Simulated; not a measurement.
# Amorphous Hg20Zn15S35 (70 atoms) in motion, part 2 of 3

Aim: follow amorphous Hg20Zn15S35 (70 atoms) for a short time with forces from DFT, then look at structure and electrons in the last frame.

Kohn-Sham DFT, PBE, PAW (set soft_2, large core), plane waves.

The cell: 20 Hg, 15 Zn and 35 S. The quench rate of 500 K/ps is many orders above laboratory rates. The starting topology of bonds comes from the classical model. Sampling is at Γ alone, for a cell whose shortest periodic width is 12 Å. The levels lack spin–orbit coupling.

So far. Step 2 (Single point at the start): The r.m.s. force component of 0.38 eV/Å sets the starting point.

### Step 3. Dynamics started at 600 K

A Langevin thermostat couples each atom to a heat bath, at the price of damped dynamics. The time step is 2.0 fs.

File input.yaml:

```yaml
crystal:
  lattice:
    - [11.8242, 0.0, 0.0]
    - [0.0, 11.8242, 0.0]
    - [0.0, 0.0, 11.8242]
  atoms:
    [... the 70 atom lines of step 2 ...]
kpoints:
  mp_grid: { grid: [1, 1, 1] }
hamiltonian:
  xc: pbe
  pseudopotentials: { kind: paw, core: large }
scf:
  occupations: { method: gaussian, width: 0.025 }
output:
  forces: true
md:
  timestep: 2.0
  n_steps: 120
  ensemble: nvt_langevin
  temperature: 600
  initial_velocities: maxwell_boltzmann
  seed: 7716
```

The run is started by

```console
$ dft run input.yaml --threads 4 --pin off --max-ram 8192MiB --backend cpu --events-out ev --progress --plain --runs-dir out
```

Numbers of over 12 decimals in the logs are rounded to 6 here.

The program printed:

```text
Warning: md: disabling space-group detection — thermal motion breaks the input geometry's symmetry, so no spatial operation reduces the k-mesh or symmetrises the density; time reversal is kept, so that k and −k are solved as one point where they differ and the mesh holds both, and exact exchange and, on two spinor components, a DFT+U term hold to it where the run has them: [...]
[...]
Crystal: 70 atoms, lattice volume = 1653.162 Å³
Basis set: ecut = 420 eV, 32423 PW (Γ), exchange–correlation on 160×160×160 points (8 copies of the dense FFT grid, shifted against one another)
Bands: 385, of which v1, the nominal top of the filled ones, is band 315 counted from 1 (314 counted from 0)
Symmetry: 1 space group operations
k-points: 1
[...]
SCF iter   1: F=—  HF=-301544.872042 eV  |F-HF|=—  |Δ(HF+E_count)|=         —  Δρ=3.69e-2  dr2=5.65e1  ethr=3.10e-3  ⟨swp⟩=6.0  Hψ=1410  notcnv=0  defer=15
[...]
SCF iter  23: F=-301534.630171 eV  HF=-301534.630171 eV  |F-HF|=4.50e-8  |Δ(HF+E_count)|=   7.39e-9  Δρ=1.05e-6  dr2=5.21e-8  ethr=1.11e-11  ⟨swp⟩=3.0  Hψ=991  notcnv=0
SCF 1 converged in 23 iterations: F = -301534.630171 eV  dr2 = 5.21e-8
[...]
md step     0: t =     0.00 fs  T =   591.4 K  F+E_penalty+E_count = -301534.63017118 eV  E_kin = 5.351364 eV  (23 SCF iters)
[... from here on, the SCF cycles and remarks between the steps are left out ...]
md step     1: t =     2.00 fs  T =   615.0 K  F+E_penalty+E_count = -301534.64641281 eV  E_kin = 5.564694 eV  (14 SCF iters)
md step     2: t =     4.00 fs  T =   615.9 K  F+E_penalty+E_count = -301534.66977080 eV  E_kin = 5.572854 eV  (14 SCF iters)
md step     3: t =     6.00 fs  T =   606.8 K  F+E_penalty+E_count = -301534.68622692 eV  E_kin = 5.490564 eV  (15 SCF iters)
md step     4: t =     8.00 fs  T =   575.8 K  F+E_penalty+E_count = -301534.69332624 eV  E_kin = 5.209886 eV  (15 SCF iters)
md step     5: t =    10.00 fs  T =   580.6 K  F+E_penalty+E_count = -301534.70314700 eV  E_kin = 5.253377 eV  (10 SCF iters)
md step     6: t =    12.00 fs  T =   555.6 K  F+E_penalty+E_count = -301534.71529976 eV  E_kin = 5.027137 eV  (10 SCF iters)
md step     7: t =    14.00 fs  T =   560.4 K  F+E_penalty+E_count = -301534.72039781 eV  E_kin = 5.070450 eV  (12 SCF iters)
md step     8: t =    16.00 fs  T =   556.4 K  F+E_penalty+E_count = -301534.71735216 eV  E_kin = 5.034824 eV  (11 SCF iters)
md step     9: t =    18.00 fs  T =   590.0 K  F+E_penalty+E_count = -301534.71163831 eV  E_kin = 5.338214 eV  (11 SCF iters)
md step    10: t =    20.00 fs  T =   595.0 K  F+E_penalty+E_count = -301534.70621185 eV  E_kin = 5.383271 eV  (12 SCF iters)
md step    11: t =    22.00 fs  T =   580.3 K  F+E_penalty+E_count = -301534.69216854 eV  E_kin = 5.251108 eV  (10 SCF iters)
md step    12: t =    24.00 fs  T =   562.8 K  F+E_penalty+E_count = -301534.67536312 eV  E_kin = 5.092670 eV  (10 SCF iters)
md step    13: t =    26.00 fs  T =   537.6 K  F+E_penalty+E_count = -301534.65528607 eV  E_kin = 4.864002 eV  (9 SCF iters)
md step    14: t =    28.00 fs  T =   534.8 K  F+E_penalty+E_count = -301534.63475062 eV  E_kin = 4.838624 eV  (9 SCF iters)
md step    15: t =    30.00 fs  T =   531.6 K  F+E_penalty+E_count = -301534.62582473 eV  E_kin = 4.809704 eV  (8 SCF iters)
md step    16: t =    32.00 fs  T =   550.8 K  F+E_penalty+E_count = -301534.62844944 eV  E_kin = 4.983764 eV  (8 SCF iters)
md step    17: t =    34.00 fs  T =   575.9 K  F+E_penalty+E_count = -301534.64401447 eV  E_kin = 5.211166 eV  (8 SCF iters)
md step    18: t =    36.00 fs  T =   600.9 K  F+E_penalty+E_count = -301534.67773605 eV  E_kin = 5.437283 eV  (9 SCF iters)
md step    19: t =    38.00 fs  T =   600.6 K  F+E_penalty+E_count = -301534.73332170 eV  E_kin = 5.434376 eV  (9 SCF iters)
md step    20: t =    40.00 fs  T =   604.4 K  F+E_penalty+E_count = -301534.81006751 eV  E_kin = 5.468515 eV  (13 SCF iters)
md step    21: t =    42.00 fs  T =   597.7 K  F+E_penalty+E_count = -301534.89422069 eV  E_kin = 5.408446 eV  (9 SCF iters)
md step    22: t =    44.00 fs  T =   637.2 K  F+E_penalty+E_count = -301534.98726303 eV  E_kin = 5.765241 eV  (9 SCF iters)
md step    23: t =    46.00 fs  T =   648.8 K  F+E_penalty+E_count = -301535.09410645 eV  E_kin = 5.870175 eV  (8 SCF iters)
[...]
md step   113: t =   226.00 fs  T =   798.4 K  F+E_penalty+E_count = -301541.21179704 eV  E_kin = 7.224515 eV  (7 SCF iters)
md step   114: t =   228.00 fs  T =   787.0 K  F+E_penalty+E_count = -301541.22168166 eV  E_kin = 7.121244 eV  (6 SCF iters)
md step   115: t =   230.00 fs  T =   795.0 K  F+E_penalty+E_count = -301541.20028701 eV  E_kin = 7.193340 eV  (6 SCF iters)
md step   116: t =   232.00 fs  T =   759.8 K  F+E_penalty+E_count = -301541.15063487 eV  E_kin = 6.874772 eV  (6 SCF iters)
md step   117: t =   234.00 fs  T =   756.7 K  F+E_penalty+E_count = -301541.08037718 eV  E_kin = 6.846497 eV  (6 SCF iters)
md step   118: t =   236.00 fs  T =   745.4 K  F+E_penalty+E_count = -301540.99380684 eV  E_kin = 6.744820 eV  (6 SCF iters)
md step   119: t =   238.00 fs  T =   756.2 K  F+E_penalty+E_count = -301540.90388872 eV  E_kin = 6.841970 eV  (7 SCF iters)
md step   120: t =   240.00 fs  T =   761.1 K  F+E_penalty+E_count = -301540.81582286 eV  E_kin = 6.886743 eV  (9 SCF iters)
SCF converged after 9 iterations
Free energy (F): -301540.815823 eV
[...]
Internal energy: -301540.815823 eV  (E = F + TS)
E sigma→0 (E₀):  -301540.815823 eV
Fermi energy:    6.300842 eV
[...]
--- Forces (eV/Å), atoms counted from 1 ---
  atom   1  Hg     0.41354883     0.39108445     0.48140994
  atom   2  Hg    -0.53662250     0.63341602    -0.02609871
  atom   3  Hg     0.73706201    -0.50265833     0.55124123
  atom   4  Hg     0.91303022    -0.09877938    -0.95416405
  atom   5  Hg     0.21220006    -0.07973336    -0.47563078
  atom   6  Hg     0.32019229     0.83890905     0.43829274
  atom   7  Hg    -1.35413791    -0.16742468    -0.51685951
  atom   8  Hg    -0.48301868    -0.39864991     0.34217887
  atom   9  Hg    -0.37886606     0.45610225     0.17827856
  atom  10  Hg     0.13442306    -0.43024008    -0.01108286
  atom  11  Hg     0.91846929    -1.12357909     0.21391466
  atom  12  Hg    -0.31330630     0.19164185     0.05190336
  atom  13  Hg     0.05273988     0.10767432     0.14493119
  atom  14  Hg     1.06234135    -1.40341317     0.10037651
[...]
atom  69  S     -0.46400083    -0.75677852    -1.29993623
  atom  70  S      0.70736825     1.41557985    -0.21111380
  max |Σ_I F_I| component: 2.85e-5 eV/Å
--- MD trajectory: 120 steps, t = 0.0 → 240.0 fs ---
  final state: T = 761.1 K   F+E_penalty+E_count = -301540.81582286 eV   E_kin = 6.886743 eV
```

Elapsed: 20 min, on 4 threads of Intel Xeon Platinum 8259CL at 2.50GHz (Skylake/Cascade Lake), shared host; peak memory 2.4 GiB.

The program notes that it switched symmetry off.

Rows from the run:

```
time (fs)  T (K)  potential (meV/atom)
      0.0    591                   0.0
     16.0    556                  -1.2
     32.0    551                   0.0
     48.0    690                  -8.4
     64.0    689                 -22.2
     80.0    711                 -31.8
     96.0    666                 -33.5
    112.0    797                 -54.3
    128.0    853                 -65.5
    144.0    770                 -65.3
    160.0    741                 -80.7
    176.0    702                 -78.4
    192.0    697                 -75.3
    208.0    730                 -82.5
    224.0    796                 -93.4
    240.0    761                 -88.4
```

Mean square displacement from the first frame to the last: Hg 0.19 Å², Zn 0.35 Å², S 0.67 Å².

Mean square displacement against time lag:

```
time lag (fs)  Hg (Å²)   S (Å²)  Zn (Å²)
          2.0   3.0e-5   2.3e-4   1.1e-4
          6.0   2.6e-4  0.00209   9.5e-4
         10.0   7.2e-4  0.00571  0.00259
         16.0  0.00181   0.0141  0.00645
         20.0  0.00279   0.0215  0.00988
         26.0  0.00460   0.0347   0.0161
         30.0  0.00602   0.0447   0.0210
         36.0  0.00847   0.0608   0.0291
         40.0   0.0103   0.0720   0.0351
         46.0   0.0133   0.0893   0.0447
         50.0   0.0155    0.101   0.0515
         56.0   0.0190    0.118   0.0623
         60.0   0.0215    0.129   0.0698
         64.0   0.0242    0.141   0.0776
         70.0   0.0284    0.157   0.0898
         74.0   0.0314    0.168   0.0981
         80.0   0.0361    0.184    0.111
         84.0   0.0394    0.194    0.120
         90.0   0.0445    0.210    0.133
         94.0   0.0481    0.220    0.142
        100.0   0.0536    0.236    0.155
        104.0   0.0574    0.246    0.164
        110.0   0.0634    0.262    0.178
        114.0   0.0675    0.273    0.187
        120.0   0.0738    0.289    0.201
```

Over the second half of 240 fs the temperature averages 755 K with swings of 54 K r.m.s. From first frame to last S has the largest mean square displacement, 0.67 Å² at the end; the farthest move is 1.82 Å. The mean temperature of 755 K lies well off the 600 K of the input, so the thermostat hasn't yet brought the run to equilibrium. The count of bonds goes from 136 in the first frame to 123 in the last, by one set of cutoffs: 22 pairs passed out of them and 9 came within. The run spans 0.24 ps, too short for its means to be equilibrium values.

### Step 4. Structure statistics late in the run

The g(r) is a mean over the second half; what follows it is taken at the last frame.

Bonds before and after, by the cutoffs listed below:

```
pair  bonds before  bonds after  mean before (Å)  mean after (Å)  spread before (Å)  spread after (Å)
S-Hg            74           65            2.753           2.642              0.159             0.174
S-Zn            62           56            2.491           2.429              0.100             0.208
```

Density 6.14 g/cm³, 23.62 Å³ an atom.

Mean of 14 frames. g(r), total and by pair (bins of 0.2 Å):

```
r (Å)  total   S-S  S-Hg  S-Zn  Hg-Hg  Hg-Zn  Zn-Zn
 1.90   0.03  0.12  0.00  0.00   0.00   0.00   0.00
 2.10   0.23  0.16  0.00  0.89   0.00   0.00   0.00
 2.30   1.56  0.16  0.69  6.14   0.00   0.00   0.00
 2.50   1.87  0.03  3.96  3.33   0.22   0.00   0.00
 2.70   1.07  0.00  2.71  1.31   0.16   0.06   0.00
 2.90   0.57  0.07  1.32  0.48   0.26   0.33   0.29
 3.10   0.44  0.39  0.61  0.34   0.26   0.39   0.56
 3.30   0.86  1.07  0.76  0.56   1.05   0.87   1.34
 3.50   1.22  1.92  0.71  0.54   2.03   1.35   1.99
 3.70   1.27  1.66  0.87  0.48   2.02   1.85   2.55
 3.90   1.29  1.66  0.74  0.60   1.75   2.29   2.42
 4.10   1.23  2.17  0.59  0.77   1.56   1.31   1.52
 4.30   1.16  1.70  0.70  0.84   1.91   1.23   1.13
 4.50   1.06  1.22  0.71  1.32   1.42   0.86   0.93
 4.70   0.95  0.81  0.91  1.30   0.71   1.01   0.57
 4.90   0.90  0.80  1.01  1.09   0.51   0.91   0.46
 5.10   0.83  0.73  0.85  1.20   0.67   0.55   0.66
 5.30   0.83  0.61  1.02  0.86   0.73   0.79   1.08
 5.50   0.93  0.57  1.30  0.93   0.81   0.80   1.15
 5.70   0.97  0.58  1.29  1.30   0.77   0.61   0.84
```

Bonds by pair of elements; cutoffs follow the first minimum of g(r), held within bounds set by covalent radii, and pairs that aren't listed don't count as bonded:

```
pair A-B  cutoff (Å)  bonds  mean length (Å)  spread (Å)  shortest (Å)  B about A  A about B
     S-S        2.37      2             2.15       0.058          2.09      0.114      0.114
    S-Hg        3.12     65             2.64       0.174          2.29       1.86       3.25
    S-Zn        3.02     56             2.43       0.208          2.12        1.6       3.73
```

How many atoms have how many bonded neighbours:

```
element  mean  1  2   3   4  5
     Hg  3.25  1  3   7   8  1
      S  3.57  0  3  10  21  1
     Zn  3.73  0  0   4  11  0
```

Bond angles, per cent of each kind in bins of 5°:

```
angle (°)  S-Hg-S  Hg-S-Zn  S-Zn-S  Hg-S-Hg  Zn-S-Zn
    65–70     0.0      2.5     0.0      0.0      3.2
    70–75     4.9      1.3     2.6      2.0      3.2
    75–80     4.9      1.3     3.9      2.0      3.2
    80–85     2.4      5.1     5.1     18.0      6.5
    85–90     7.3      6.3     7.7      8.0      3.2
    90–95     8.5     15.2     9.0      2.0      3.2
   95–100     4.9     11.4     9.0      8.0      9.7
  100–105    11.0      7.6     6.4      6.0      9.7
  105–110     6.1     10.1     5.1     18.0     16.1
  110–115    12.2      7.6    12.8      2.0     16.1
  115–120     9.8      8.9     6.4      4.0      6.5
  120–125     8.5      5.1    10.3     10.0      3.2
  125–130     3.7      7.6     3.9      6.0      3.2
  130–135     6.1      5.1     5.1      0.0      0.0
  135–140     1.2      0.0     5.1      4.0      6.5
  140–145     2.4      1.3     5.1      2.0      3.2
  145–150     2.4      2.5     2.6      4.0      0.0
  150–155     0.0      0.0     0.0      0.0      3.2
  155–160     0.0      0.0     0.0      2.0      0.0
  160–165     2.4      0.0     0.0      0.0      0.0
  165–170     1.2      0.0     0.0      2.0      0.0
  170–175     0.0      1.3     0.0      0.0      0.0
```

Bond angles (no mean is given where the spread exceeds 20°):

```
  angle  count  mean (°)  spread (°)
 S-Hg-S     82         -           -
Hg-S-Zn     79       106          19
 S-Zn-S     78       109        19.4
Hg-S-Hg     50         -           -
Zn-S-Zn     31       107        19.5
```

Bond length by coordination (bonds to H left out):

```
element  coordination  atoms  mean bond length (Å)
     Hg             1      1                  2.35
     Hg             2      3                  2.63
     Hg             3      7                  2.63
     Hg             4      8                  2.65
     Hg             5      1                  2.72
      S             2      3                  2.33
      S             3     10                  2.45
      S             4     21                  2.56
      S             5      1                  2.71
     Zn             3      4                  2.40
     Zn             4     11                  2.44
```

Rings of the network by King's shortest-path rule, up to 12 atoms, one path for each pair of neighbours; H, halogens, alkali and alkaline-earth atoms are left out, and the last column divides by all other atoms, bonded or not:

```
ring size (atoms)  rings  per network atom
                4      8             0.114
                5      1             0.014
                6     37             0.529
                7      8             0.114
                8     46             0.657
                9      6             0.086
               10      5             0.071
               11      1             0.014
```

With the cutoffs above, 40 % of Hg atoms have 4, 60 % of S atoms have 4 and 73 % of Zn atoms have 4 bonded neighbours. Rings of 8 atoms are the most common (41 % of those counted); sizes run from 4 to 11.

(Part 2 of 3 ends here.)

[Logs are printed without paths, hosts, clocks, repeated set-up lines and the standing remarks that a program may print on its own settings, such as how far it seeks lower states.]

[Hosts, paths, dates, database ids (printed as entryN), source tags and the programs' standing remarks are cut or masked in the printed files.]
